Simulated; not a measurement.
## (PbSe)1(SnTe)2 [001] superlattice, started as rocksalt type: phonons and vibrational spectra

Task: relax (PbSe)1(SnTe)2 [001] superlattice, started as rocksalt type, then find its harmonic phonons.

Program: an electronic-structure code. Level of theory: DFT PBEsol, scalar-relativistic, plane waves, PAW. Results are calculated unless marked as measured.

The structure was built from a prototype and need not be the compound's stable phase.

### Step 1. The structure

It takes space group I4/mmm (No. 139, tetragonal). The conventional cell has a = 4.417 Å, b = 4.417 Å, c = 18.740 Å, α = 90.00°, β = 90.00°, γ = 90.00°. Nearest to Pb lie 4 Se at 3.12 Å and 2 Te at 3.12 Å. Nearest to Se lie 4 Pb at 3.12 Å and 2 Sn at 3.12 Å. Sn has 5 Te at 3.12 Å and 1 Se at 3.12 Å nearest. Nearest to Te lie 5 Sn at 3.12 Å and 1 Pb at 3.12 Å. Farther neighbours and most contacts between anions are not listed.

### Step 2. Bringing the structure to rest

Harmonic phonons are second derivatives at a point where the forces vanish, and they are wanted at zero stress, so atoms and cell are relaxed first.

File input.yaml:

```yaml
crystal:
  lattice:
    - [3.12333, 3.12333, 0.0]
    - [-3.12333, 3.12333, 0.0]
    - [3.12333, 0.0, 9.37]
  atoms:
    - { symbol: Pb, position: [0.0, 0.0, 0.0] }
    - { symbol: Se, position: [0.5, 0.5, 0.0] }
    - { symbol: Sn, position: [0.333333, 0.666667, 0.333333] }
    - { symbol: Sn, position: [0.666667, 0.333333, 0.666667] }
    - { symbol: Te, position: [0.833333, 0.166667, 0.333333] }
    - { symbol: Te, position: [0.166667, 0.833333, 0.666667] }
kpoints:
  mp_grid: { grid: [8, 8, 8] }
hamiltonian:
  xc: pbesol
scf:
  occupations: { method: gaussian, width: 0.01 }
output:
  forces: true
  stress: true
  eigenvalues: true
relax:
  adjacent_minimum: "off"
  f_tol: 0.005
  max_steps: 80
  cell: { stress_tol: 0.05 }
```

The run is started by

```bash
$ dft run input.yaml --threads 4 --pin off --max-ram 14336MiB --backend cpu --events-out ev --progress --plain --runs-dir out
```

Numbers of over 12 decimals in the logs are rounded to 6 here.

Log:

```text
Warning: the atoms were moved onto the symmetric positions of the space group found under crystal.symmetry.tolerance 1.0e-5 (fractional; no operation is sought that the atoms, as they stand in a round, miss by more than twice it, and no atom is moved by as much as it), and the run uses the moved positions. Before a round's move an operation carried an atom to 6.25e-6 Å from where it should land, the largest such dist [...]
Engine: dft, aarch64-unknown-linux-gnu
Pseudopotentials: kind: paw
Pseudopotential: Pb, paw, valence charge 14, recommended cutoff 420 eV (normal), Pb.paw
Pseudopotential: Se, paw, valence charge 16, recommended cutoff 420 eV (normal), Se.paw
Pseudopotential: Sn, paw, valence charge 14, recommended cutoff 420 eV (normal), Sn.paw
Pseudopotential: Te, paw, valence charge 16, recommended cutoff 420 eV (normal), Te.paw
Functional definition: PBEsol
  exchange = pbesol_x
  correlation = pbesol_c
Crystal: 6 atoms, lattice volume = 182.812 Å³
Basis set: ecut = 420 eV, 3679 PW (Γ), exchange–correlation on 60×60×144 points (8 copies of the dense FFT grid, shifted against one another)
Bands: 54, of which v1, the nominal top of the filled ones, is band 45 counted from 1 (44 counted from 0)
Symmetry: 16 space group operations
Space group: I4/mmm (ITA 139), of the structure as read, at distance tolerance 5.7e-5 Å
k-points: 59 of 512
Non-local potential: Pb, projectors of the file, l = 0: 2, l = 1: 2, l = 2: 2, l = 3: 2
Non-local potential: Se, projectors of the file, l = 0: 2, l = 1: 2, l = 2: 3, l = 3: 1
Non-local potential: Sn, projectors of the file, l = 0: 2, l = 1: 2, l = 2: 2, l = 3: 2
Non-local potential: Te, projectors of the file, l = 0: 2, l = 1: 2, l = 2: 2, l = 3: 2
PAW form: soft (Blöchl's): semilocal exchange-correlation on the pseudo side does not see the compensation charge
PAW frozen core: Pb, regenerated for the run's functional, and the local potential with it (the file was generated under x = pbe(κ = 0.804, μ = 0.219515), c = pbe(β = 0.066725))
PAW frozen core: Se, regenerated for the run's functional, and the local potential with it (the file was generated under x = pbe(κ = 0.804, μ = 0.219515), c = pbe(β = 0.066725))
PAW frozen core: Sn, regenerated for the run's functional, and the local potential with it (the file was generated under x = pbe(κ = 0.804, μ = 0.219515), c = pbe(β = 0.066725))
PAW frozen core: Te, regenerated for the run's functional, and the local potential with it (the file was generated under x = pbe(κ = 0.804, μ = 0.219515), c = pbe(β = 0.066725))
PAW one-centre angular grid: Pb, 590 points (default); XC on 64 Gauss nodes
PAW one-centre angular grid: Se, 590 points (default); XC on 64 Gauss nodes
PAW one-centre angular grid: Sn, 590 points (default); XC on 64 Gauss nodes
PAW one-centre angular grid: Te, 590 points (default); XC on 64 Gauss nodes
Initial density: superposition of atomic densities (neutral atoms: chi_scale 0, normalization atom), corrected by the library's trained network
Initial wavefunctions: pseudopotential atomic-orbital guess
Functional: x = pbesol(κ = 0.804, μ = 0.123457), c = pbesol(β = 0.046)
SCF iter   1: F=—  HF=-42883.782977 eV  |F-HF|=—  |Δ(HF+E_count)|=         —  Δρ=2.61e-3  dr2=2.95e-2  ethr=1.77e-3  ⟨swp⟩=7.4  Hψ=13028  notcnv=0
preconditioner: auto → Resta (q_TF=auto, 2.424 Å⁻¹)  ε∞=3.4  [insulator: Δε(μ)=0.078 eV  Ē_g=11.121 eV  σ=0.010 eV  W_gap=1.00  n_scr=50 (ndim 8)  ℏωp=17.4 eV  f_vac=0.012  D(μ)=0.00/eV (n_scr^D=0)  ε∞_Penn≈3.4]
SCF iter   2: F=—  HF=-42883.771497 eV  |F-HF|=—  |Δ(HF+E_count)|=   1.15e-2  Δρ=1.17e-3  dr2=2.03e-3  ethr=3.27e-5  ⟨swp⟩=3.1  Hψ=5564  notcnv=0  defer=153
SCF iter   3: F=—  HF=-42883.770887 eV  |F-HF|=—  |Δ(HF+E_count)|=   6.10e-4  Δρ=3.98e-4  dr2=3.55e-4  ethr=2.25e-6  ⟨swp⟩=2.1  Hψ=6043  notcnv=0  defer=153
SCF iter   4: F=—  HF=-42883.770893 eV  |F-HF|=—  |Δ(HF+E_count)|=   5.72e-6  Δρ=1.60e-4  dr2=4.83e-5  ethr=3.94e-7  ⟨swp⟩=2.1  Hψ=3578  notcnv=0  defer=153
SCF iter   5: F=—  HF=-42883.770892 eV  |F-HF|=—  |Δ(HF+E_count)|=   1.26e-6  Δρ=2.25e-5  dr2=1.47e-6  ethr=5.36e-8  ⟨swp⟩=2.0  Hψ=4622  notcnv=0  defer=153
SCF iter   6: F=—  HF=-42883.770892 eV  |F-HF|=—  |Δ(HF+E_count)|=   3.04e-7  Δρ=1.06e-5  dr2=2.33e-7  ethr=1.63e-9  ⟨swp⟩=2.0  Hψ=5688  notcnv=0  defer=153
SCF iter   7: F=-42883.770892 eV  HF=-42883.770892 eV  |F-HF|=3.94e-9  |Δ(HF+E_count)|=   3.48e-8  Δρ=3.13e-6  dr2=2.82e-8  ethr=1.11e-10  ⟨swp⟩=10.8  Hψ=16011  notcnv=0
SCF 1 converged in 7 iterations: F = -42883.770892 eV  dr2 = 2.82e-8
  greatest PAW one-centre occupation: 1.000 electrons in one spin orbital (limit 2), on the Se atom at site 1 (counted from 0), in its partial waves of l = 2
relax step   1: F+E_penalty+E_count = -42883.77089214 eV  Δ(F+E_penalty+E_count) = +0.000e0 eV  max|allowed force component| = 2.935e-1 eV/Å  Δτ_max = 0.0000 Å  P = -0.253 GPa  Ω = 182.812 Å³  (7 SCF iters, dr2 threshold 1.00e-7 eV, accepted)
Crystal: 6 atoms, lattice volume = 181.297 Å³
Basis set: ecut = 420 eV, 3599 PW (Γ), exchange–correlation on 60×60×144 points (8 copies of the dense FFT grid, shifted against one another)
Initial density: handed on by an earlier stage of this run
Initial wavefunctions: those handed on with the density
iter 1 solved again at ethr=6.98e-5 eV; its pass at ethr=3.10e-3 eV (dr2=6.29e-2 eV) is discarded
SCF iter   1: F=—  HF=-42883.838127 eV  |F-HF|=—  |Δ(HF+E_count)|=         —  Δρ=2.64e-3  dr2=6.54e-2  ethr=6.98e-5  ⟨swp⟩=3.0  Hψ=14559  notcnv=0
preconditioner: auto → Resta (q_TF=auto, 2.428 Å⁻¹)  ε∞=3.4  [insulator: Δε(μ)=0.165 eV  Ē_g=11.145 eV  σ=0.010 eV  W_gap=1.00  n_scr=50 (ndim 8)  ℏωp=17.4 eV  f_vac=0.008  D(μ)=0.00/eV (n_scr^D=0)  ε∞_Penn≈3.4]
SCF iter   2: F=—  HF=-42883.825532 eV  |F-HF|=—  |Δ(HF+E_count)|=   1.26e-2  Δρ=1.39e-3  dr2=5.12e-3  ethr=6.98e-5  ⟨swp⟩=3.4  Hψ=4531  notcnv=0
SCF iter   3: F=—  HF=-42883.824371 eV  |F-HF|=—  |Δ(HF+E_count)|=   1.16e-3  Δρ=5.18e-4  dr2=7.83e-4  ethr=5.68e-6  ⟨swp⟩=2.9  Hψ=5677  notcnv=0  defer=3
SCF iter   4: F=—  HF=-42883.824279 eV  |F-HF|=—  |Δ(HF+E_count)|=   9.18e-5  Δρ=1.80e-4  dr2=6.20e-5  ethr=8.70e-7  ⟨swp⟩=2.1  Hψ=6190  notcnv=0  defer=3
SCF iter   5: F=—  HF=-42883.824280 eV  |F-HF|=—  |Δ(HF+E_count)|=   7.62e-7  Δρ=4.63e-5  dr2=5.10e-6  ethr=6.89e-8  ⟨swp⟩=2.0  Hψ=5837  notcnv=0  defer=3
SCF iter   6: F=—  HF=-42883.824281 eV  |F-HF|=—  |Δ(HF+E_count)|=   6.52e-7  Δρ=1.53e-5  dr2=6.02e-7  ethr=6.67e-10  ⟨swp⟩=7.8  Hψ=15322  notcnv=0
SCF iter   7: F=-42883.824281 eV  HF=-42883.824281 eV  |F-HF|=3.18e-8  |Δ(HF+E_count)|=   1.91e-7  Δρ=4.90e-6  dr2=4.40e-8  ethr=6.67e-10  ⟨swp⟩=4.8  Hψ=10598  notcnv=0
SCF 2 converged in 7 iterations: F = -42883.824281 eV  dr2 = 4.40e-8
relax step   2: F+E_penalty+E_count = -42883.82428113 eV  Δ(F+E_penalty+E_count) = -5.339e-2 eV  max|allowed force component| = 2.091e-1 eV/Å  Δτ_max = 0.1273 Å  P = -0.131 GPa  Ω = 181.297 Å³  energy of the carried Pulay correction = +2.490e-4 eV  (7 SCF iters, dr2 threshold 6.00e-7 eV, accepted)
Crystal: 6 atoms, lattice volume = 180.807 Å³
Basis set: ecut = 420 eV, 3591 PW (Γ), exchange–correlation on 60×60×144 points (8 copies of the dense FFT grid, shifted against one another)
iter 1 solved again at ethr=5.85e-6 eV; its pass at ethr=3.10e-3 eV (dr2=5.27e-3 eV) is discarded
SCF iter   1: F=—  HF=-42883.836095 eV  |F-HF|=—  |Δ(HF+E_count)|=         —  Δρ=7.47e-4  dr2=5.19e-3  ethr=5.85e-6  ⟨swp⟩=3.2  Hψ=15179  notcnv=0
preconditioner: auto → Resta (q_TF=auto, 2.429 Å⁻¹)  ε∞=3.4  [insulator: Δε(μ)=0.128 eV  Ē_g=11.206 eV  σ=0.010 eV  W_gap=1.00  n_scr=50 (ndim 8)  ℏωp=17.5 eV  f_vac=0.008  D(μ)=0.00/eV (n_scr^D=0)  ε∞_Penn≈3.4]
SCF iter   2: F=—  HF=-42883.835182 eV  |F-HF|=—  |Δ(HF+E_count)|=   9.13e-4  Δρ=3.70e-4  dr2=3.32e-4  ethr=5.76e-6  ⟨swp⟩=3.2  Hψ=4469  notcnv=0
SCF iter   3: F=—  HF=-42883.835100 eV  |F-HF|=—  |Δ(HF+E_count)|=   8.20e-5  Δρ=1.62e-4  dr2=5.72e-5  ethr=3.69e-7  ⟨swp⟩=2.5  Hψ=5095  notcnv=0
SCF iter   4: F=—  HF=-42883.835093 eV  |F-HF|=—  |Δ(HF+E_count)|=   7.59e-6  Δρ=4.07e-5  dr2=3.55e-6  ethr=6.36e-8  ⟨swp⟩=2.0  Hψ=5841  notcnv=0
SCF iter   5: F=-42883.835093 eV  HF=-42883.835093 eV  |F-HF|=7.82e-8  |Δ(HF+E_count)|=   3.31e-7  Δρ=1.25e-5  dr2=3.36e-7  ethr=6.67e-10  ⟨swp⟩=7.4  Hψ=15319  notcnv=0
SCF 3 converged in 5 iterations: F = -42883.835093 eV  dr2 = 3.36e-7
relax step   3: F+E_penalty+E_count = -42883.83509250 eV  Δ(F+E_penalty+E_count) = -1.081e-2 eV  max|allowed force component| = 1.204e-2 eV/Å  Δτ_max = 0.0445 Å  P = +0.047 GPa  Ω = 180.807 Å³  energy of the carried Pulay correction = +3.302e-4 eV  (5 SCF iters, dr2 threshold 6.00e-7 eV, accepted)
[...]
relax step   4: F+E_penalty+E_count = -42883.83522218 eV  Δ(F+E_penalty+E_count) = -1.297e-4 eV  max|allowed force component| = 1.739e-3 eV/Å  Δτ_max = 0.0029 Å  P = -0.009 GPa  Ω = 181.032 Å³  energy of the carried Pulay correction = +2.928e-4 eV  (5 SCF iters, dr2 threshold 3.02e-8 eV, accepted)
Initial wavefunctions: pseudopotential atomic-orbital guess (no wavefunctions were taken with the density)
iter 1 solved again at ethr=1.90e-7 eV; its pass at ethr=3.10e-3 eV (dr2=1.71e-4 eV) is discarded
SCF iter   1: F=—  HF=-42883.834948 eV  |F-HF|=—  |Δ(HF+E_count)|=         —  Δρ=9.69e-6  dr2=3.26e-8  ethr=1.90e-7  ⟨swp⟩=3.9  Hψ=22117  notcnv=0
eigensolver tolerance schedule: the retry pair's looser diagonalisation over-reported the residual by 5251.21 of it (diagonalisation noise at 0.47 of the residual, at the tolerance the schedule requests for it); recorded, not acted on — ethr = c·dr2/N_el stays at c = 1.0e-1
preconditioner: auto → Resta (q_TF=auto, 2.428 Å⁻¹)  ε∞=3.4  [insulator: Δε(μ)=0.132 eV  Ē_g=11.192 eV  σ=0.010 eV  W_gap=1.00  n_scr=50 (ndim 8)  ℏωp=17.5 eV  f_vac=0.008  D(μ)=0.00/eV (n_scr^D=0)  ε∞_Penn≈3.4]
SCF iter   2: F=—  HF=-42883.834935 eV  |F-HF|=—  |Δ(HF+E_count)|=   1.22e-5  Δρ=5.17e-6  dr2=1.23e-8  ethr=3.62e-11  ⟨swp⟩=3.7  Hψ=8448  notcnv=0
SCF iter   3: F=—  HF=-42883.834935 eV  |F-HF|=—  |Δ(HF+E_count)|=   6.29e-9  Δρ=1.03e-6  dr2=1.41e-9  ethr=1.36e-11  ⟨swp⟩=2.0  Hψ=5546  notcnv=0
SCF iter   4: F=—  HF=-42883.834935 eV  |F-HF|=—  |Δ(HF+E_count)|=  2.18e-11  Δρ=3.19e-7  dr2=2.19e-10  ethr=1.56e-12  ⟨swp⟩=2.0  Hψ=5841  notcnv=0
SCF iter   5: F=-42883.834935 eV  HF=-42883.834935 eV  |F-HF|=1.46e-11  |Δ(HF+E_count)|=  3.64e-11  Δρ=1.16e-7  dr2=4.93e-11  ethr=1.00e-12  ⟨swp⟩=5.2  Hψ=12178  notcnv=0
SCF 5 converged in 5 iterations: F = -42883.834935 eV  dr2 = 4.93e-11
relax step   5: F+E_penalty+E_count = -42883.83493546 eV  Δ(F+E_penalty+E_count) = +2.867e-4 eV  max|allowed force component| = 1.718e-3 eV/Å  Δτ_max = 0.0000 Å  P = -0.009 GPa  Ω = 181.032 Å³  stress off target by 2.19e-2 GPa  SCF on the basis re-selected at this cell (its energy is not comparable with the rows above)  (5 SCF iters)
basis re-selected at this cell: Δ(F+E_penalty+E_count) = +2.867e-4 eV, ΔP = -0.000 GPa vs the last step (what re-selecting the basis moved, of the pressure what is left beyond the Pulay correction that the steps carried, after the strain that the cell walked since its last selection, with what the two solves' SCF thresholds leave and, on support functions, any second-order correction that the steps lacked; it is no m [...]
SCF converged after 5 iterations
Free energy (F): -42883.834935 eV
Harris-Foulkes:  -42883.834935 eV  (|F-HF|=1.46e-11)
Internal energy: -42883.834935 eV  (E = F + TS)
E sigma→0 (E₀):  -42883.834935 eV
Fermi energy:    9.439996 eV
--- Per-component energies (eV) ---
  E_band       = -1134.191659
  E_kinetic    = 1139.901801
  E_local      = -7817.471085  (includes V_loc(G=0)·N_el)
  E_nonlocal   = -918.085749
  E_hartree    = 4335.665296
  E_xc         = -1330.100875
  E_vxc        = -635.425091  (∫ρ·V_xc dr)
  E_paw        = -29415.207767  (= ΣΔE_a)
  E_vpaw       = -1574.441261  (= ΣTr[D̂ρ^β])
  E_aug_tail   = -0.000923  (compensation charges beyond the density's cutoff)
  E_ewald      = -8880.925512
  E_core_change = 2.389877  (= ΣΔE_core)
  E_smearing   = -0.000000  (= −TS)
  E_closure    = -0.000000  (closes the sum)
  Σ components = -42883.834935   (vs F -42883.834935, Δ=0.00e0)
--- Forces (eV/Å), atoms counted from 1 ---
  atom   1  Pb    -0.00000000     0.00000000     0.00000000
  atom   2  Se     0.00000000    -0.00000000     0.00000000
  atom   3  Sn    -0.00000000     0.00000000     0.00171754
  atom   4  Sn    -0.00000000     0.00000000    -0.00171754
  atom   5  Te     0.00000000     0.00000000     0.00070044
  atom   6  Te     0.00000000     0.00000000    -0.00070044
  max |Σ_I F_I| component: 3.39e-19 eV/Å
--- Stress (GPa, compression-positive) ---
       -0.021903      -0.000000       0.000000
        0.000000      -0.021903       0.000000
        0.000000       0.000000       0.015863
  P = ⅓ Tr σ = -0.0093 GPa (-0.093 kbar)
--- Band table (eV; the first three rows and the last of 59) ---
  k-point 0: bands = [... 41 lower, 6.1942, 7.4065, 7.4065, 7.4218, 12.1105, 12.5337, 12.8052, 13.2002, ... 5 higher]
  k-point 1: bands = [... 41 lower, 6.6540, 7.3726, 7.3726, 7.6005, 12.0630, 12.1973, 12.6237, 13.0578, ... 5 higher]
  k-point 2: bands = [... 41 lower, 7.2763, 7.2763, 7.3905, 8.0701, 11.3674, 11.9843, 12.2696, 12.8266, ... 5 higher]
  k-point 58: bands = [... 41 lower, 5.6685, 6.2009, 6.5267, 8.6416, 10.5797, 12.1899, 12.1899, 13.5507, ... 5 higher]
--- Relaxed structure (4 steps of the walk, 4 accepted, 1 SCFs on fresh bases) ---
  F+E_penalty+E_count = -42883.83493546 eV   max|allowed force component| = 1.718e-3 eV/Å   (the final SCF, on the basis selected at the relaxed cell)
  cell:  # Å, volume = 181.0323 Å³
    - [3.114278, 3.114278, 0.0]
    - [-3.114278, 3.114278, 0.0]
    - [3.114278, 0, 9.332785]
  atoms:
    - { symbol: Pb, position: [0, 0, -1.1570994370176143e-19] }
    - { symbol: Se, position: [0.5, 0.5, -1.1570994370176143e-19] }
    - { symbol: Sn, position: [0.340123, 0.659877, 0.319753] }
    - { symbol: Sn, position: [0.659877, 0.340123, 0.680247] }
    - { symbol: Te, position: [0.829084, 0.170916, 0.341832] }
    - { symbol: Te, position: [0.170916, 0.829084, 0.658168] }
```

Run time: 50 s. Hardware: 4 threads of Arm Neoverse V1, shared host; peak memory 0.89 GiB; 3.3 min of CPU time.

Step by step:

```
step  energy less that of the first step (eV)  largest force component (eV/Å)  pressure (GPa)  volume (Å³)
   1                                   0.0000                          0.2935           -0.25       182.81
   2                                  -0.0534                          0.2091           -0.13       181.30
   3                                  -0.0642                          0.0120            0.05       180.81
   4                                  -0.0643                          0.0017           -0.01       181.03
  5*                                  -0.0640                          0.0017           -0.01       181.03
```

Relaxation steps marked * repeat the geometry before them on a plane-wave basis chosen anew for their cell, so energy and pressure can jump there.

The run keeps the 16 symmetry operations that it works with, so distortions that break them were not tested.

```
conventional cell, symmetrised  before   after  change
                         a (Å)   4.417   4.404  -0.3 %
                         b (Å)   4.417   4.404  -0.3 %
                         c (Å)  18.740  18.666  -0.4 %
              volume (Å³/atom)   30.47   30.17  -1.0 %
```

The atoms that moved most (Å, as changes of fractional coordinates times the final cell):

```
atom     dx     dy      dz  length
 Sn3  0.000  0.000  -0.127   0.127
 Sn4  0.000  0.000   0.127   0.127
 Te5  0.000  0.000   0.079   0.079
 Te6  0.000  0.000  -0.079   0.079
```

Final coordinates:

```xyz
6
Lattice="3.1143 3.1143 0.0000 -3.1143 3.1143 0.0000 3.1143 0.0000 9.3328" Properties=species:S:1:pos:R:3 pbc="T T T"
Pb    0.0000    0.0000    0.0000
Se    0.0000    3.1143    0.0000
Sn    0.0000    3.1143    2.9842
Sn    3.1143    3.1143    6.3486
Te    3.1143    3.1143    3.1902
Te    0.0000    3.1143    6.1425
```

This step gave:

| Property | Result |
| --- | --- |
| pressure | -0.009314 GPa |
| gap on the k-mesh | 0.1320 eV |
| volume per atom | 30.17 Å³ |
| direct gap on mesh | 0.1320 eV |

In this step the volume went from 30.47 to 30.17 Å³/atom.

### Step 3. Tight relaxation

Phonons need a cell at rest on their own settings, so the relaxation is repeated with tight tolerances on forces and stress, using the mesh and the filling of the phonon run that follows.

input.yaml, the sections that differ from step 2:

```yaml
crystal:
  lattice:
    - [3.1142777364, 3.1142777364, 0.0]
    - [-3.1142777364, 3.1142777364, 0.0]
    - [3.1142777364, 0.0, 9.3327854953]
  atoms:
    - { symbol: Pb, position: [0.0, 0.0, 0.0] }
    - { symbol: Se, position: [0.5, 0.5, 0.0] }
    - { symbol: Sn, position: [0.3401234295, 0.6598765705, 0.319753141] }
    - { symbol: Sn, position: [0.6598765705, 0.3401234295, 0.680246859] }
    - { symbol: Te, position: [0.8290838982, 0.1709161018, 0.3418322035] }
    - { symbol: Te, position: [0.1709161018, 0.8290838982, 0.6581677965] }
relax:
  adjacent_minimum: "off"
  f_tol: 0.001
  max_steps: 60
  cell: { stress_tol: 0.01 }
# kpoints, hamiltonian, scf, output: as in step 2
```

Log:

```text
[...]
Crystal: 6 atoms, lattice volume = 181.032 Å³
Basis set: ecut = 420 eV, 3591 PW (Γ), exchange–correlation on 60×60×144 points (8 copies of the dense FFT grid, shifted against one another)
Bands: 54, of which v1, the nominal top of the filled ones, is band 45 counted from 1 (44 counted from 0)
Symmetry: 16 space group operations
[...]
k-points: 59 of 512
[...]
cell:  # Å, volume = 180.9771 Å³
    - [3.113544, 3.113544, 0.0]
    - [-3.113544, 3.113544, 0.0]
    - [3.113544, 0, 9.334338]
  atoms:
    - { symbol: Pb, position: [0, 0, 0] }
    - { symbol: Se, position: [0.5, 0.5, 0] }
    - { symbol: Sn, position: [0.340105, 0.659895, 0.319791] }
    - { symbol: Sn, position: [0.659895, 0.340105, 0.680209] }
    - { symbol: Te, position: [0.829071, 0.170929, 0.341858] }
    - { symbol: Te, position: [0.170929, 0.829071, 0.658142] }
[key lines of the parts left out:]
SCF converged after 5 iterations
Free energy (F): -42883.834940 eV
Fermi energy:    9.444979 eV
P = ⅓ Tr σ = 0.0051 GPa (0.051 kbar)
```

Run time: 29 s. Hardware: 4 threads; peak memory 0.88 GiB; 1.9 min of CPU time.

Little changed from the start: no atom moved by 0.005 Å and no cell edge by 0.1 %.

This step gave:

- pressure: 0.005059 GPa
- gap on the k-mesh: 0.1322 eV
- volume per atom: 30.16 Å³
- direct gap on mesh: 0.1322 eV

The largest force component left is 0.31 meV/Å and the pressure is 0.005 GPa, within the tolerances set. The cell now holds 30.16 Å³/atom.

[end of part 1 of 2]

[Logs are printed without paths, hosts, clocks, repeated set-up lines and the standing remarks that a program may print on its own settings, such as how far it seeks lower states.]

[Hosts, paths, dates, database ids (printed as entryN), source tags and the programs' standing remarks are cut or masked in the printed files.]
